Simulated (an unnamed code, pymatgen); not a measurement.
# Powder patterns of AlAsS4 with pymatgen

Wanted: positions, intensities and indices of the lines of AlAsS4. A made-up structure: cell and coordinates come from a PBEsol relaxation of a made-up starting structure.

Library: pymatgen 2026.9.24; kinematic powder X-ray diffraction, neutral independent atoms without anomalous dispersion, Lorentz-polarisation factor of an unpolarised beam without monochromator.

## Run 1: Mo Kα (mean) X-rays, λ = 0.71073 Å

sample.cif:

```cif
data_sample
_cell_length_a 4.84111
_cell_length_b 4.84111
_cell_length_c 10.21561
_cell_angle_alpha 90.0000
_cell_angle_beta 90.0000
_cell_angle_gamma 90.0000
_space_group_name_H-M_alt 'I-4m2'
_space_group_IT_number 119
loop_
_space_group_symop_operation_xyz
  'x,y,z'
  'y,-x,-z'
  '-x,-y,z'
  '-y,x,-z'
  '-x,y,z'
  '-y,-x,-z'
  'x,-y,z'
  'y,x,-z'
  'x+1/2,y+1/2,z+1/2'
  'y+1/2,-x+1/2,-z+1/2'
  '-x+1/2,-y+1/2,z+1/2'
  '-y+1/2,x+1/2,-z+1/2'
  '-x+1/2,y+1/2,z+1/2'
  '-y+1/2,-x+1/2,-z+1/2'
  'x+1/2,-y+1/2,z+1/2'
  'y+1/2,x+1/2,-z+1/2'
loop_
_atom_site_label
_atom_site_type_symbol
_atom_site_fract_x
_atom_site_fract_y
_atom_site_fract_z
_atom_site_occupancy
  As1 As 0.000000 0.000000 0.000000 1
  S1 S 0.000000 0.500000 0.02604 1
  S2 S 0.500000 0.500000 0.27024 1
  Al1 Al 0.000000 0.500000 0.250000 1
```

File run.py:

```python
from pymatgen.analysis.diffraction.xrd import XRDCalculator
from pymatgen.io.cif import CifParser

s = CifParser("sample.cif", occupancy_tolerance=1.01).parse_structures(primitive=False)[0]
print(s.composition.formula, "|", len(s), "sites | density %.3f g/cm^3" % s.density)
calc = XRDCalculator(wavelength="MoKa", debye_waller_factors={"As": 1.04, "S": 1.07, "Al": 1.07})
pat = calc.get_pattern(s, two_theta_range=(0, 30))
print("two_theta,d_spacing,intensity,reflections")
for tt, d, i, hkls in zip(pat.x, pat.d_hkls, pat.y, pat.hkls):
    if i < 0.1:
        continue
    print(f"{tt:.3f},{d:.4f},{i:.2f}," + " ".join("(" + " ".join(map(str, h["hkl"])) + ")x%d" % h["multiplicity"] for h in hkls))
```

```console
$ python run.py
```

```text
Al2 As2 S8 | 12 sites | density 3.193 g/cm^3
two_theta,d_spacing,intensity,reflections
7.979,5.1078,8.92,(0 0 2)x2
9.319,4.3747,100.00,(1 0 1)x8
11.917,3.4232,7.46,(1 1 0)x4
14.358,2.8436,2.07,(1 1 2)x8
14.661,2.7852,9.69,(1 0 3)x8
15.997,2.5539,31.41,(0 0 4)x2
16.884,2.4206,64.83,(2 0 0)x4
18.700,2.1874,4.26,(2 0 2)x8
19.318,2.1180,27.69,(2 1 1)x16
19.995,2.0470,4.46,(1 1 4)x8
21.764,1.8824,20.29,(1 0 5)x8
22.432,1.8270,5.95,(2 1 3)x16
23.340,1.7568,38.06,(2 0 4)x8
23.966,1.7116,21.04,(2 2 0)x4
24.095,1.7026,0.33,(0 0 6)x2
25.297,1.6229,1.66,(2 2 2)x8
25.764,1.5939,5.50,(3 0 1)x8
26.845,1.5309,1.43,(3 1 0)x8
26.960,1.5245,0.37,(1 1 6)x8
27.673,1.4859,17.99,(2 1 5)x16
28.048,1.4664,0.15,(3 1 2)x16
28.209,1.4582,1.40,(3 0 3)x8
28.948,1.4218,18.04,(2 2 4)x8
29.468,1.3973,0.69,(1 0 7)x8
29.569,1.3926,0.65,(2 0 6)x8
```

Run time: 1.2 s on 4 threads of INTEL(R) XEON(R) PLATINUM 8581C CPU @ 2.10GHz (Emerald Rapids), on a shared host, peak memory 0.18 GiB.

25 lines are printed; the strongest is 101 at 9.32° (d = 4.375 Å).

## Run 2: Mo Kα (mean) X-rays, λ = 0.71073 Å

Changes to sample.cif:

```diff
@@ -35,3 +35,5 @@
-  As1 As 0.000000 0.000000 0.000000 1
-  S1 S 0.000000 0.500000 0.02604 1
-  S2 S 0.500000 0.500000 0.27024 1
+  As1 As 0.000000 0.000000 0.000000 0.9
+  S1 S 0.000000 0.000000 0.000000 0.1
+  S2 S 0.000000 0.500000 0.02604 0.95
+  As2 As 0.000000 0.500000 0.02604 0.05
+  S3 S 0.500000 0.500000 0.27024 1
```

```console
$ python run.py
```

```text
Al2 As2 S8 | 12 sites | density 3.193 g/cm^3
two_theta,d_spacing,intensity,reflections
7.979,5.1078,9.53,(0 0 2)x2
9.319,4.3747,100.00,(1 0 1)x8
11.917,3.4232,5.51,(1 1 0)x4
14.358,2.8436,4.13,(1 1 2)x8
14.661,2.7852,8.86,(1 0 3)x8
15.997,2.5539,33.55,(0 0 4)x2
16.884,2.4206,69.86,(2 0 0)x4
18.700,2.1874,4.55,(2 0 2)x8
19.318,2.1180,27.42,(2 1 1)x16
19.995,2.0470,3.50,(1 1 4)x8
21.764,1.8824,21.22,(1 0 5)x8
22.432,1.8270,5.40,(2 1 3)x16
23.340,1.7568,40.63,(2 0 4)x8
23.966,1.7116,22.67,(2 2 0)x4
24.095,1.7026,0.32,(0 0 6)x2
25.297,1.6229,1.77,(2 2 2)x8
25.764,1.5939,5.44,(3 0 1)x8
26.845,1.5309,1.02,(3 1 0)x8
26.960,1.5245,0.21,(1 1 6)x8
27.673,1.4859,18.80,(2 1 5)x16
28.048,1.4664,0.48,(3 1 2)x16
28.209,1.4582,1.27,(3 0 3)x8
28.948,1.4218,19.25,(2 2 4)x8
29.468,1.3973,0.75,(1 0 7)x8
29.569,1.3926,0.63,(2 0 6)x8
```

It took 1.1 s on 4 threads of INTEL(R) XEON(R) PLATINUM 8581C CPU @ 2.10GHz (Emerald Rapids), with other jobs on the host, peak memory 0.18 GiB.

25 lines are printed; the strongest is 101 at 9.32° (d = 4.375 Å), with As on site 1 exchanged with S on site 2, x = 0.1.

## Run 3: Mo Kα (mean) X-rays, λ = 0.71073 Å

Changes to sample.cif:

```diff
@@ -35,4 +35,4 @@
-  As1 As 0.000000 0.000000 0.000000 0.9
-  S1 S 0.000000 0.000000 0.000000 0.1
-  S2 S 0.000000 0.500000 0.02604 0.95
-  As2 As 0.000000 0.500000 0.02604 0.05
+  As1 As 0.000000 0.000000 0.000000 0.7
+  S1 S 0.000000 0.000000 0.000000 0.3
+  S2 S 0.000000 0.500000 0.02604 0.85
+  As2 As 0.000000 0.500000 0.02604 0.15
```

```console
$ python run.py
```

```text
Al2 As2 S8 | 12 sites | density 3.193 g/cm^3
two_theta,d_spacing,intensity,reflections
7.979,5.1078,10.90,(0 0 2)x2
9.319,4.3747,100.00,(1 0 1)x8
11.917,3.4232,2.19,(1 1 0)x4
14.358,2.8436,11.28,(1 1 2)x8
14.661,2.7852,7.26,(1 0 3)x8
15.997,2.5539,38.44,(0 0 4)x2
16.884,2.4206,81.43,(2 0 0)x4
18.700,2.1874,5.20,(2 0 2)x8
19.318,2.1180,26.84,(2 1 1)x16
19.995,2.0470,1.74,(1 1 4)x8
21.764,1.8824,23.52,(1 0 5)x8
22.432,1.8270,4.34,(2 1 3)x16
23.340,1.7568,46.48,(2 0 4)x8
23.966,1.7116,26.43,(2 2 0)x4
24.095,1.7026,0.29,(0 0 6)x2
25.297,1.6229,2.02,(2 2 2)x8
25.764,1.5939,5.29,(3 0 1)x8
26.845,1.5309,0.35,(3 1 0)x8
27.673,1.4859,20.80,(2 1 5)x16
28.048,1.4664,1.91,(3 1 2)x16
28.209,1.4582,1.01,(3 0 3)x8
28.948,1.4218,22.02,(2 2 4)x8
29.468,1.3973,0.99,(1 0 7)x8
29.569,1.3926,0.58,(2 0 6)x8
```

Run time: 1.2 s on 4 threads of INTEL(R) XEON(R) PLATINUM 8581C CPU @ 2.10GHz (Emerald Rapids) (shared host), peak memory 0.18 GiB.

24 lines are printed; the strongest is 101 at 9.32° (d = 4.375 Å), with As on site 1 exchanged with S on site 2, x = 0.3.

## Run 4: Mo Kα (mean) X-rays, λ = 0.71073 Å

Changes to sample.cif:

```diff
@@ -35,4 +35,4 @@
-  As1 As 0.000000 0.000000 0.000000 0.7
-  S1 S 0.000000 0.000000 0.000000 0.3
-  S2 S 0.000000 0.500000 0.02604 0.85
-  As2 As 0.000000 0.500000 0.02604 0.15
+  As1 As 0.000000 0.000000 0.000000 0.6
+  S1 S 0.000000 0.000000 0.000000 0.4
+  S2 S 0.000000 0.500000 0.02604 0.8
+  As2 As 0.000000 0.500000 0.02604 0.2
```

```console
$ python run.py
```

```text
Al2 As2 S8 | 12 sites | density 3.193 g/cm^3
two_theta,d_spacing,intensity,reflections
7.979,5.1078,11.68,(0 0 2)x2
9.319,4.3747,100.00,(1 0 1)x8
11.917,3.4232,0.98,(1 1 0)x4
14.358,2.8436,16.80,(1 1 2)x8
14.661,2.7852,6.53,(1 0 3)x8
15.997,2.5539,41.21,(0 0 4)x2
16.884,2.4206,88.07,(2 0 0)x4
18.700,2.1874,5.56,(2 0 2)x8
19.318,2.1180,26.54,(2 1 1)x16
19.995,2.0470,1.02,(1 1 4)x8
21.764,1.8824,24.92,(1 0 5)x8
22.432,1.8270,3.85,(2 1 3)x16
23.340,1.7568,49.80,(2 0 4)x8
23.966,1.7116,28.58,(2 2 0)x4
24.095,1.7026,0.28,(0 0 6)x2
25.297,1.6229,2.17,(2 2 2)x8
25.764,1.5939,5.21,(3 0 1)x8
26.845,1.5309,0.13,(3 1 0)x8
27.673,1.4859,22.03,(2 1 5)x16
28.048,1.4664,3.12,(3 1 2)x16
28.209,1.4582,0.89,(3 0 3)x8
28.948,1.4218,23.59,(2 2 4)x8
29.468,1.3973,1.21,(1 0 7)x8
29.569,1.3926,0.55,(2 0 6)x8
```

Run time: 1.2 s on 4 threads of INTEL(R) XEON(R) PLATINUM 8581C CPU @ 2.10GHz (Emerald Rapids), with other jobs on the host, peak memory 0.18 GiB.

24 lines are printed; the strongest is 101 at 9.32° (d = 4.375 Å), with As on site 1 exchanged with S on site 2, x = 0.4.

## Run 5: Mo Kα (mean) X-rays, λ = 0.71073 Å

Changes to sample.cif:

```diff
@@ -35,4 +35,4 @@
-  As1 As 0.000000 0.000000 0.000000 0.6
-  S1 S 0.000000 0.000000 0.000000 0.4
-  S2 S 0.000000 0.500000 0.02604 0.8
-  As2 As 0.000000 0.500000 0.02604 0.2
+  As1 As 0.000000 0.000000 0.000000 0.5
+  S1 S 0.000000 0.000000 0.000000 0.5
+  S2 S 0.000000 0.500000 0.02604 0.75
+  As2 As 0.000000 0.500000 0.02604 0.25
```

```console
$ python run.py
```

```text
Al2 As2 S8 | 12 sites | density 3.193 g/cm^3
two_theta,d_spacing,intensity,reflections
7.979,5.1078,12.52,(0 0 2)x2
9.319,4.3747,100.00,(1 0 1)x8
11.917,3.4232,0.21,(1 1 0)x4
14.358,2.8436,23.94,(1 1 2)x8
14.661,2.7852,5.89,(1 0 3)x8
15.997,2.5539,44.22,(0 0 4)x2
16.884,2.4206,95.33,(2 0 0)x4
18.700,2.1874,5.96,(2 0 2)x8
19.318,2.1180,26.23,(2 1 1)x16
19.995,2.0470,0.45,(1 1 4)x8
21.764,1.8824,26.52,(1 0 5)x8
22.432,1.8270,3.41,(2 1 3)x16
23.340,1.7568,53.40,(2 0 4)x8
23.966,1.7116,30.94,(2 2 0)x4
24.095,1.7026,0.27,(0 0 6)x2
25.297,1.6229,2.32,(2 2 2)x8
25.764,1.5939,5.14,(3 0 1)x8
27.673,1.4859,23.45,(2 1 5)x16
28.048,1.4664,4.75,(3 1 2)x16
28.209,1.4582,0.79,(3 0 3)x8
28.948,1.4218,25.29,(2 2 4)x8
29.468,1.3973,1.50,(1 0 7)x8
29.569,1.3926,0.52,(2 0 6)x8
```

Run time: 1.1 s on 4 threads of INTEL(R) XEON(R) PLATINUM 8581C CPU @ 2.10GHz (Emerald Rapids), with other jobs on the host, peak memory 0.18 GiB.

23 lines are printed; the strongest is 101 at 9.32° (d = 4.375 Å), with As on site 1 exchanged with S on site 2, x = 0.5.

**Reading.** The cell of run 1 is tetragonal, I-4m2. All indices obey h+k+l=2n, so the lattice is body-centred (I). The space group sets no further condition on zones or rows. Absences alone leave I4, I-4, I4/m, I422, I4mm, I-4m2, I-42m and I4/mmm; intensities must choose among them.

[Logs are printed without paths, hosts, clocks, repeated set-up lines and the standing remarks that a program may print on its own settings, such as how far it seeks lower states.]

[A formula made up here can match a known compound.]
